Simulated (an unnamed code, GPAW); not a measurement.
# Geometry or basis: what sets the conductance of a W chain with an N atom bridging one bond

Aim: the conductance of a W chain with an N atom bridging one bond after relaxation, and whether geometry, basis or functional moves it most.

Method: unnamed-code plane waves; relaxation of the junction with the lead ends held; PAW set soft_1, in the first sound run; inputs show where later runs differ, in GPAW 26.7.0 and the unnamed code.

## Step 1: The structure

The cell holds 17 atoms: 16 W and 1 N. Cell: a = 9.000 Å, b = 9.000 Å, c = 36.200 Å, α = 90.0°, β = 90.0°, γ = 90.0°. Regions: left lead, 8 atoms (8 W); channel, 1 atom (1 N); right lead, 8 atoms (8 W). Vacuum lies along a and b. The structure is stacked along c, and the current runs across the ab planes.

## Step 2: Relaxation

Transmission follows bond lengths closely, so the atoms between the held lead ends are relaxed first, from a slightly shaken start that lets symmetry break.

The input, input.yaml:

```yaml
crystal:
  lattice:
    - [9.0, 0.0, 0.0]
    - [0.0, 9.0, 0.0]
    - [0.0, 0.0, 36.2]
  atoms:
    - { symbol: W, position: [0.5, 0.5, 0.0310773481] }
    - { symbol: W, position: [0.5, 0.5, 0.0932320442] }
    - { symbol: W, position: [0.5, 0.5, 0.1553867403] }
    - { symbol: W, position: [0.5, 0.5, 0.2175414365] }
    - { symbol: W, position: [0.5, 0.5, 0.2796961326] }
    - { symbol: W, position: [0.5, 0.5, 0.3418508287] }
    - { symbol: W, position: [0.5036708748, 0.5011281043, 0.4035580347] }
    - { symbol: W, position: [0.4957991938, 0.4936845958, 0.4661756671] }
    - { symbol: "N", position: [0.6320526387, 0.4970928135, 0.4998160474] }
    - { symbol: W, position: [0.4998271799, 0.4924107239, 0.5346064751] }
    - { symbol: W, position: [0.493243848, 0.506198747, 0.5964838962] }
    - { symbol: W, position: [0.5, 0.5, 0.6581491713] }
    - { symbol: W, position: [0.5, 0.5, 0.7203038674] }
    - { symbol: W, position: [0.5, 0.5, 0.7824585635] }
    - { symbol: W, position: [0.5, 0.5, 0.8446132597] }
    - { symbol: W, position: [0.5, 0.5, 0.9067679558] }
    - { symbol: W, position: [0.5, 0.5, 0.9689226519] }
kpoints:
  mp_grid: { grid: [1, 1, 2] }
hamiltonian:
  xc: pbe
  pseudopotentials: { kind: paw, paw: { folder: soft_1 } }
scf:
  occupations: { method: fermi_dirac, width: 0.1 }
relax:
  f_tol: 0.03
  max_steps: 80
  constraints: [{ sites: [0, 1, 2, 3, 4, 5, 11, 12, 13, 14, 15, 16] }]
```

The run is started by

```
dft run input.yaml --threads 4 --pin off --max-ram 8192MiB --backend cpu --events-out ev --progress --plain --runs-dir out
```

Numbers of over 12 decimals in the logs are rounded to 6 here.

The log of the run:

```text
Engine: dft, aarch64-unknown-linux-gnu
Pseudopotentials: kind: paw
Pseudopotential: W, paw, valence charge 14, recommended cutoff 420 eV (normal), soft_1/W.paw
Pseudopotential: N, paw, valence charge 5, recommended cutoff 420 eV (normal), soft_1/N.paw
Functional definition: PBE
  parameter kappa = 0.804
  parameter beta = 0.066725
  exchange = pbe_x(kappa = kappa, mu = beta*pi^2/3)
  correlation = pbe_c(beta = beta)
Crystal: 17 atoms, lattice volume = 2932.200 Å³
Basis set: ecut = 420 eV, 57341 PW (Γ), exchange–correlation on 128×128×486 points (8 copies of the dense FFT grid, shifted against one another)
Bands: 138, of which v1, the nominal top of the filled ones, is band 115 counted from 1 (114 counted from 0)
Symmetry: 1 space group operations
Space group: P1 (ITA 1), of the structure as read, at distance tolerance 1.4e-4 Å
k-points: 2
Non-local potential: W, projectors of the file, l = 0: 3, l = 1: 2, l = 2: 2, l = 3: 1
Non-local potential: N, projectors of the file, l = 0: 2, l = 1: 2, l = 2: 1
PAW form: soft (Blöchl's): semilocal exchange-correlation on the pseudo side does not see the compensation charge
PAW one-centre angular grid: W, 590 points (default); XC on 64 Gauss nodes
PAW one-centre angular grid: N, 110 points (default); XC on 64 Gauss nodes
Initial density: superposition of atomic densities (neutral atoms: chi_scale 0, normalization atom)
Initial wavefunctions: pseudopotential atomic-orbital guess
Functional: x = pbe(κ = 0.804, μ = 0.219515), c = pbe(β = 0.066725)
SCF iter   1: F=—  HF=-166481.824531 eV  |F-HF|=—  |Δ(HF+E_count)|=         —  Δρ=3.11e-2  dr2=4.39e1  ethr=3.10e-3  ⟨swp⟩=6.5  Hψ=1137  notcnv=0
preconditioner: auto → LDOS  [metal: Δε(μ)=0.027 eV  Ē_g=3.260 eV  σ=0.100 eV  W_gap=0.07  n_scr=288 (ndim 8)  ℏωp=6.8 eV  f_vac=0.697  D(μ)=34.21/eV (n_scr^D=148)  β→1.0]
SCF iter   2: F=—  HF=-166471.423487 eV  |F-HF|=—  |Δ(HF+E_count)|=    1.04e1  Δρ=2.38e-2  dr2=1.47e1  ethr=3.10e-3  ⟨swp⟩=5.5  Hψ=928  notcnv=0
SCF iter   3: F=—  HF=-166467.966814 eV  |F-HF|=—  |Δ(HF+E_count)|=    3.46e0  Δρ=3.67e-3  dr2=1.02e0  ethr=3.10e-3  ⟨swp⟩=3.5  Hψ=643  notcnv=0  defer=1
SCF iter   4: F=—  HF=-166467.861634 eV  |F-HF|=—  |Δ(HF+E_count)|=   1.05e-1  Δρ=1.60e-3  dr2=1.83e-1  ethr=4.44e-4  ⟨swp⟩=4.0  Hψ=476  notcnv=0
SCF iter   5: F=—  HF=-166467.837156 eV  |F-HF|=—  |Δ(HF+E_count)|=   2.45e-2  Δρ=5.15e-4  dr2=1.29e-2  ethr=8.00e-5  ⟨swp⟩=2.0  Hψ=501  notcnv=0
SCF iter   6: F=—  HF=-166467.838845 eV  |F-HF|=—  |Δ(HF+E_count)|=   1.69e-3  Δρ=2.48e-4  dr2=4.34e-3  ethr=5.62e-6  ⟨swp⟩=2.5  Hψ=438  notcnv=0
SCF iter   7: F=—  HF=-166467.838725 eV  |F-HF|=—  |Δ(HF+E_count)|=   1.20e-4  Δρ=7.82e-5  dr2=3.85e-4  ethr=1.89e-6  ⟨swp⟩=2.0  Hψ=379  notcnv=0
SCF iter   8: F=—  HF=-166467.838862 eV  |F-HF|=—  |Δ(HF+E_count)|=   1.37e-4  Δρ=2.99e-5  dr2=5.57e-5  ethr=1.68e-7  ⟨swp⟩=2.0  Hψ=428  notcnv=0
SCF iter   9: F=-166467.838888 eV  HF=-166467.838889 eV  |F-HF|=1.23e-6  |Δ(HF+E_count)|=   2.70e-5  Δρ=1.02e-5  dr2=7.42e-6  ethr=9.83e-9  ⟨swp⟩=4.5  Hψ=831  notcnv=0
SCF 1 converged in 9 iterations: F = -166467.838888 eV  dr2 = 7.42e-6
  greatest PAW one-centre occupation: 0.999 electrons in one spin orbital (limit 2), on the W atom at site 7 (counted from 0), in its partial waves of l = 0
relax step   1: F+E_penalty+E_count = -166467.83888821 eV  Δ(F+E_penalty+E_count) = +0.000e0 eV  max|allowed force component| = 7.980e0 eV/Å  Δτ_max = 0.0000 Å  (9 SCF iters, dr2 threshold 2.25e-5 eV, accepted)
Initial density: handed on by an earlier stage of this run
Initial wavefunctions: those handed on with the density
iter 1 solved again at ethr=2.60e-4 eV; its pass at ethr=3.10e-3 eV (dr2=5.95e-1 eV) is discarded
SCF iter   1: F=—  HF=-166468.741771 eV  |F-HF|=—  |Δ(HF+E_count)|=         —  Δρ=4.41e-3  dr2=7.23e-1  ethr=2.60e-4  ⟨swp⟩=1.5  Hψ=871  notcnv=0
eigensolver tolerance schedule calibrated: the retry pair's looser diagonalisation under-reported the residual by θ = 0.18 (0.17/decade); ethr = c·dr2/N_el runs at the constant in force after the calibration composes with the one it found (an armed cap, an earlier calibration), c = 3.7e-2
preconditioner: auto → LDOS  [metal: Δε(μ)=0.098 eV  Ē_g=2.705 eV  σ=0.100 eV  W_gap=0.24  n_scr=288 (ndim 8)  ℏωp=6.8 eV  f_vac=0.714  D(μ)=31.28/eV (n_scr^D=112)  β→1.0]
SCF iter   2: F=—  HF=-166468.691995 eV  |F-HF|=—  |Δ(HF+E_count)|=   4.98e-2  Δρ=2.66e-3  dr2=3.42e-1  ethr=1.16e-4  ⟨swp⟩=3.0  Hψ=563  notcnv=0
SCF iter   3: F=—  HF=-166468.650884 eV  |F-HF|=—  |Δ(HF+E_count)|=   4.11e-2  Δρ=4.81e-4  dr2=1.36e-2  ethr=5.45e-5  ⟨swp⟩=3.0  Hψ=530  notcnv=0
SCF iter   4: F=—  HF=-166468.651324 eV  |F-HF|=—  |Δ(HF+E_count)|=   4.41e-4  Δρ=1.50e-4  dr2=1.16e-3  ethr=2.17e-6  ⟨swp⟩=2.0  Hψ=479  notcnv=0
SCF iter   5: F=—  HF=-166468.651421 eV  |F-HF|=—  |Δ(HF+E_count)|=   9.67e-5  Δρ=5.21e-5  dr2=1.52e-4  ethr=1.85e-7  ⟨swp⟩=2.0  Hψ=469  notcnv=0
SCF iter   6: F=-166468.651463 eV  HF=-166468.651479 eV  |F-HF|=1.63e-5  |Δ(HF+E_count)|=   5.82e-5  Δρ=2.39e-5  dr2=3.79e-5  ethr=1.60e-8  ⟨swp⟩=3.0  Hψ=1016  notcnv=0
SCF 2 converged in 6 iterations: F = -166468.651463 eV  dr2 = 3.79e-5
relax step   2: F+E_penalty+E_count = -166468.65146282 eV  Δ(F+E_penalty+E_count) = -8.126e-1 eV  max|allowed force component| = 2.444e0 eV/Å  Δτ_max = 0.1630 Å  (6 SCF iters, dr2 threshold 1.00e-4 eV, accepted)
iter 1 solved again at ethr=3.73e-4 eV; its pass at ethr=3.10e-3 eV (dr2=8.54e-1 eV) is discarded
SCF iter   1: F=—  HF=-166469.295573 eV  |F-HF|=—  |Δ(HF+E_count)|=         —  Δρ=4.61e-3  dr2=8.46e-1  ethr=3.73e-4  ⟨swp⟩=2.0  Hψ=879  notcnv=0
preconditioner: auto → LDOS  [metal: Δε(μ)=0.053 eV  Ē_g=2.652 eV  σ=0.100 eV  W_gap=0.13  n_scr=288 (ndim 8)  ℏωp=6.8 eV  f_vac=0.713  D(μ)=31.80/eV (n_scr^D=116)  β→1.0]
SCF iter   2: F=—  HF=-166469.239974 eV  |F-HF|=—  |Δ(HF+E_count)|=   5.56e-2  Δρ=2.67e-3  dr2=4.04e-1  ethr=3.70e-4  ⟨swp⟩=2.5  Hψ=462  notcnv=0
SCF iter   3: F=—  HF=-166469.199111 eV  |F-HF|=—  |Δ(HF+E_count)|=   4.09e-2  Δρ=6.79e-4  dr2=2.60e-2  ethr=1.76e-4  ⟨swp⟩=2.0  Hψ=440  notcnv=0
SCF iter   4: F=—  HF=-166469.200028 eV  |F-HF|=—  |Δ(HF+E_count)|=   9.17e-4  Δρ=2.53e-4  dr2=4.11e-3  ethr=1.13e-5  ⟨swp⟩=2.0  Hψ=460  notcnv=0
SCF iter   5: F=—  HF=-166469.200147 eV  |F-HF|=—  |Δ(HF+E_count)|=   1.19e-4  Δρ=9.48e-5  dr2=6.20e-4  ethr=1.79e-6  ⟨swp⟩=2.5  Hψ=401  notcnv=0
SCF iter   6: F=-166469.200190 eV  HF=-166469.200208 eV  |F-HF|=1.71e-5  |Δ(HF+E_count)|=   6.08e-5  Δρ=3.15e-5  dr2=6.33e-5  ethr=4.37e-8  ⟨swp⟩=3.0  Hψ=1017  notcnv=0
SCF 3 converged in 6 iterations: F = -166469.200190 eV  dr2 = 6.33e-5
[...]
relax step  16: F+E_penalty+E_count = -166471.72374290 eV  Δ(F+E_penalty+E_count) = -3.624e-2 eV  max|allowed force component| = 4.260e-1 eV/Å  Δτ_max = 0.1952 Å  (8 SCF iters, dr2 threshold 1.00e-4 eV, accepted)
relax step  17: F+E_penalty+E_count = -166471.77032113 eV  Δ(F+E_penalty+E_count) = -4.658e-2 eV  max|allowed force component| = 6.136e-1 eV/Å  Δτ_max = 0.1978 Å  (8 SCF iters, dr2 threshold 1.00e-4 eV, accepted)
relax step  18: F+E_penalty+E_count = -166471.84694741 eV  Δ(F+E_penalty+E_count) = -7.663e-2 eV  max|allowed force component| = 5.199e-1 eV/Å  Δτ_max = 0.1940 Å  (8 SCF iters, dr2 threshold 1.00e-4 eV, accepted)
relax step  19: F+E_penalty+E_count = -166471.88753891 eV  Δ(F+E_penalty+E_count) = -4.059e-2 eV  max|allowed force component| = 5.452e-1 eV/Å  Δτ_max = 0.1947 Å  (8 SCF iters, dr2 threshold 1.00e-4 eV, accepted)
relax step  20: F+E_penalty+E_count = -166471.89912708 eV  Δ(F+E_penalty+E_count) = -1.159e-2 eV  max|allowed force component| = 7.020e-1 eV/Å  Δτ_max = 0.2000 Å  (8 SCF iters, dr2 threshold 1.00e-4 eV, accepted)
relax step  21: F+E_penalty+E_count = -166471.85068945 eV  Δ(F+E_penalty+E_count) = +4.844e-2 eV  max|allowed force component| = 6.898e-1 eV/Å  Δτ_max = 0.1968 Å  (7 SCF iters, dr2 threshold 1.00e-4 eV, rejected (line search))
relax step  22: F+E_penalty+E_count = -166471.90654151 eV  Δ(F+E_penalty+E_count) = -7.414e-3 eV  max|allowed force component| = 1.012e-1 eV/Å  Δτ_max = 0.0984 Å  (11 SCF iters, accepted)
relax step  23: F+E_penalty+E_count = -166471.91378992 eV  Δ(F+E_penalty+E_count) = -7.248e-3 eV  max|allowed force component| = 1.206e-1 eV/Å  Δτ_max = 0.1000 Å  (10 SCF iters, accepted)
relax step  24: F+E_penalty+E_count = -166471.91528884 eV  Δ(F+E_penalty+E_count) = -1.499e-3 eV  max|allowed force component| = 1.876e-1 eV/Å  Δτ_max = 0.0902 Å  (8 SCF iters, dr2 threshold 9.08e-7 eV, accepted)
relax step  25: F+E_penalty+E_count = -166471.92118104 eV  Δ(F+E_penalty+E_count) = -5.892e-3 eV  max|allowed force component| = 7.747e-2 eV/Å  Δτ_max = 0.1715 Å  (7 SCF iters, dr2 threshold 3.52e-5 eV, accepted)
relax step  26: F+E_penalty+E_count = -166471.92338980 eV  Δ(F+E_penalty+E_count) = -2.209e-3 eV  max|allowed force component| = 3.019e-1 eV/Å  Δτ_max = 0.1952 Å  (9 SCF iters, dr2 threshold 1.02e-6 eV, accepted)
relax step  27: F+E_penalty+E_count = -166471.92604895 eV  Δ(F+E_penalty+E_count) = -2.659e-3 eV  max|allowed force component| = 9.645e-2 eV/Å  Δτ_max = 0.0404 Å  (7 SCF iters, dr2 threshold 1.55e-5 eV, accepted)
relax step  28: F+E_penalty+E_count = -166471.93033649 eV  Δ(F+E_penalty+E_count) = -4.288e-3 eV  max|allowed force component| = 3.042e-2 eV/Å  Δτ_max = 0.1804 Å  (8 SCF iters, dr2 threshold 9.49e-7 eV, accepted)
relax step  29: F+E_penalty+E_count = -166471.93127309 eV  Δ(F+E_penalty+E_count) = -9.366e-4 eV  max|allowed force component| = 2.191e-1 eV/Å  Δτ_max = 0.1957 Å  (10 SCF iters, accepted)
relax step  30: F+E_penalty+E_count = -166471.93297434 eV  Δ(F+E_penalty+E_count) = -1.701e-3 eV  max|allowed force component| = 1.017e-1 eV/Å  Δτ_max = 0.0412 Å  (7 SCF iters, dr2 threshold 4.77e-6 eV, accepted)
relax step  31: F+E_penalty+E_count = -166471.93358635 eV  Δ(F+E_penalty+E_count) = -6.120e-4 eV  max|allowed force component| = 4.639e-2 eV/Å  Δτ_max = 0.0289 Å  (6 SCF iters, dr2 threshold 2.23e-6 eV, accepted)
relax step  32: F+E_penalty+E_count = -166471.93413785 eV  Δ(F+E_penalty+E_count) = -5.515e-4 eV  max|allowed force component| = 2.418e-2 eV/Å  Δτ_max = 0.0648 Å  (9 SCF iters, accepted)
relax step  33: F+E_penalty+E_count = -166471.93444190 eV  Δ(F+E_penalty+E_count) = -3.041e-4 eV  max|allowed force component| = 6.452e-2 eV/Å  Δτ_max = 0.0780 Å  (9 SCF iters, accepted)
relax step  34: F+E_penalty+E_count = -166471.93458832 eV  Δ(F+E_penalty+E_count) = -1.464e-4 eV  max|allowed force component| = 2.566e-2 eV/Å  Δτ_max = 0.0113 Å  (7 SCF iters, dr2 threshold 1.13e-6 eV, accepted)
iter 1 solved again at ethr=1.51e-10 eV; its pass at ethr=3.10e-3 eV (dr2=3.45e-7 eV) is discarded
SCF iter   1: F=—  HF=-166471.934573 eV  |F-HF|=—  |Δ(HF+E_count)|=         —  Δρ=2.13e-6  dr2=3.49e-7  ethr=1.51e-10  ⟨swp⟩=2.0  Hψ=654  notcnv=0
preconditioner: auto → LDOS  [metal: Δε(μ)=0.009 eV  Ē_g=2.637 eV  σ=0.100 eV  W_gap=0.02  n_scr=288 (ndim 8)  ℏωp=6.8 eV  f_vac=0.706  D(μ)=33.13/eV (n_scr^D=132)  β→1.0]
SCF iter   2: F=—  HF=-166471.934589 eV  |F-HF|=—  |Δ(HF+E_count)|=   1.55e-5  Δρ=2.54e-6  dr2=5.43e-7  ethr=1.51e-10  ⟨swp⟩=2.0  Hψ=495  notcnv=0
SCF iter   3: F=-166471.934589 eV  HF=-166471.934589 eV  |F-HF|=5.84e-8  |Δ(HF+E_count)|=   2.64e-8  Δρ=9.50e-7  dr2=6.87e-8  ethr=4.37e-11  ⟨swp⟩=2.5  Hψ=906  notcnv=0
SCF 35 converged in 3 iterations: F = -166471.934589 eV  dr2 = 6.87e-8
relax step  35: F+E_penalty+E_count = -166471.93458854 eV  Δ(F+E_penalty+E_count) = -2.215e-7 eV  max|allowed force component| = 2.571e-2 eV/Å  Δτ_max = 0.0000 Å  (3 SCF iters, accepted)
SCF converged after 3 iterations
Free energy (F): -166471.934589 eV
Harris-Foulkes:  -166471.934589 eV  (|F-HF|=5.84e-8)
Internal energy: -166470.852301 eV  (E = F + TS)
E sigma→0 (E₀):  -166471.393445 eV
Entropy (-TS):   -1.082288 eV (-63.664 meV/atom)
Fermi energy:    -2.038353 eV
--- Per-component energies (eV) ---
  E_band       = -6675.255879
  E_kinetic    = 6874.021387
  E_local      = -54316.109517  (includes V_loc(G=0)·N_el)
  E_nonlocal   = -324.475196
  E_hartree    = 23704.763909
  E_xc         = -4273.365589
  E_vxc        = -3681.506609  (∫ρ·V_xc dr)
  E_paw        = -137386.063967  (= ΣΔE_a)
  E_vpaw       = -2636.715915  (= ΣTr[D̂ρ^β])
  E_aug_tail   = 0.003288  (compensation charges beyond the density's cutoff)
  E_ewald      = -749.626618
  E_smearing   = -1.082288  (= −TS)
  E_closure    = 0.000000  (closes the sum)
  Σ components = -166471.934589   (vs F -166471.934589, Δ=0.00e0)
--- Forces (eV/Å), atoms counted from 1 ---
  atom   1  W      0.03100214     0.03184193    -0.30223102
  atom   2  W      0.00187647     0.00619530     0.16208019
  atom   3  W     -0.00307413    -0.01546038     0.01315207
  atom   4  W      0.03481866     0.05234997    -0.14813758
  atom   5  W      0.29891860     0.22919636    -0.14837359
  atom   6  W     -0.41693111    -0.34538027     2.23668358
  atom   7  W     -0.02571352    -0.02096866    -0.00554583
  atom   8  W      0.00844216     0.01003954    -0.00539019
  atom   9  N      0.00651692    -0.00448080     0.00514450
  atom  10  W     -0.02067230     0.01443741     0.00347459
  atom  11  W      0.01328315    -0.01021225    -0.01406862
  atom  12  W      0.09625624     0.06879429     1.63520768
  atom  13  W     -0.02802295    -0.02650856    -4.96754681
  atom  14  W      0.04808067     0.06693033     1.81316533
  atom  15  W     -0.05864737    -0.07648430    -0.49105328
  atom  16  W      0.06137326     0.07410023    -0.09671883
  atom  17  W     -0.04719937    -0.05411968     0.31011601
  max |Σ_I F_I| component: 3.08e-4 eV/Å
--- Relaxed structure (35 steps of the walk, 34 accepted, 0 SCFs on fresh bases) ---
  F+E_penalty+E_count = -166471.93458854 eV   max|allowed force component| = 2.571e-2 eV/Å
  atoms:
    - { symbol: W, position: [0.5, 0.5, 0.031077] }
    - { symbol: W, position: [0.5, 0.5, 0.0932320442] }
    - { symbol: W, position: [0.5, 0.5, 0.1553867403] }
    - { symbol: W, position: [0.5, 0.5, 0.2175414365] }
    - { symbol: W, position: [0.5, 0.5, 0.2796961326] }
    - { symbol: W, position: [0.5, 0.5, 0.341851] }
    - { symbol: W, position: [0.659787, 0.637046, 0.379850] }
    - { symbol: W, position: [0.518935, 0.507126, 0.421156] }
    - { symbol: N, position: [0.559561, 0.544866, 0.470339] }
    - { symbol: W, position: [0.623039, 0.480080, 0.518291] }
    - { symbol: W, position: [0.492400, 0.565248, 0.563412] }
    - { symbol: W, position: [0.5, 0.5, 0.658149] }
    - { symbol: W, position: [0.5, 0.5, 0.7203038674] }
    - { symbol: W, position: [0.5, 0.5, 0.7824585635] }
    - { symbol: W, position: [0.5, 0.5, 0.8446132597] }
    - { symbol: W, position: [0.5, 0.5, 0.906768] }
    - { symbol: W, position: [0.5, 0.5, 0.968923] }
```

Elapsed: 7.4 min, on 4 threads of Arm Neoverse V2, shared host; peak memory 4 GiB.

This run has no spin polarisation although its electron count is odd.

The steps of the relaxation (22 of 35):

| step | energy less that of the first step (eV) | largest force component (eV/Å) |
| --- | --- | --- |
| 1 | 0.0000 | 7.9795 |
| 3 | -1.3613 | 0.8252 |
| 4 | -1.7935 | 1.5598 |
| 6 | -2.7110 | 1.2755 |
| 7 | -3.2515 | 0.9127 |
| 9 | -3.7283 | 1.0143 |
| 11 | -3.7989 | 0.7505 |
| 12 | -3.8050 | 0.1777 |
| 14 | -3.8379 | 0.1627 |
| 16 | -3.8849 | 0.4260 |
| 17 | -3.9314 | 0.6136 |
| 19 | -4.0487 | 0.5452 |
| 20 | -4.0602 | 0.7020 |
| 22 | -4.0677 | 0.1012 |
| 24 | -4.0764 | 0.1876 |
| 25 | -4.0823 | 0.0775 |
| 27 | -4.0872 | 0.0964 |
| 29 | -4.0924 | 0.2191 |
| 30 | -4.0941 | 0.1017 |
| 32 | -4.0953 | 0.0242 |
| 33 | -4.0956 | 0.0645 |
| 35 | -4.0957 | 0.0257 |

Relaxation step 21 was tried and not accepted.

The atoms that moved most (Å):

| atom | dx | dy | dz | length |
| --- | --- | --- | --- | --- |
| W7 | 1.405 | 1.223 | -0.858 | 2.051 |
| W8 | 0.208 | 0.121 | -1.630 | 1.647 |
| N9 | -0.652 | 0.430 | -1.067 | 1.323 |
| W11 | -0.008 | 0.531 | -1.197 | 1.310 |
| W10 | 1.109 | -0.111 | -0.591 | 1.261 |

Numbers from this step:

* free energy: -166471.9346 eV
* smearing term TS: 1.082 eV
* symmetry operations: 1

The relaxation lowered the energy of the cell by 4.10 eV.

(Part 1 of 4 ends here.)

[Logs are printed without paths, hosts, clocks, repeated set-up lines and the standing remarks that a program may print on its own settings, such as how far it seeks lower states.]

[Hosts, paths, dates, database ids (printed as entryN), source tags and the programs' standing remarks are cut or masked in the printed files.]
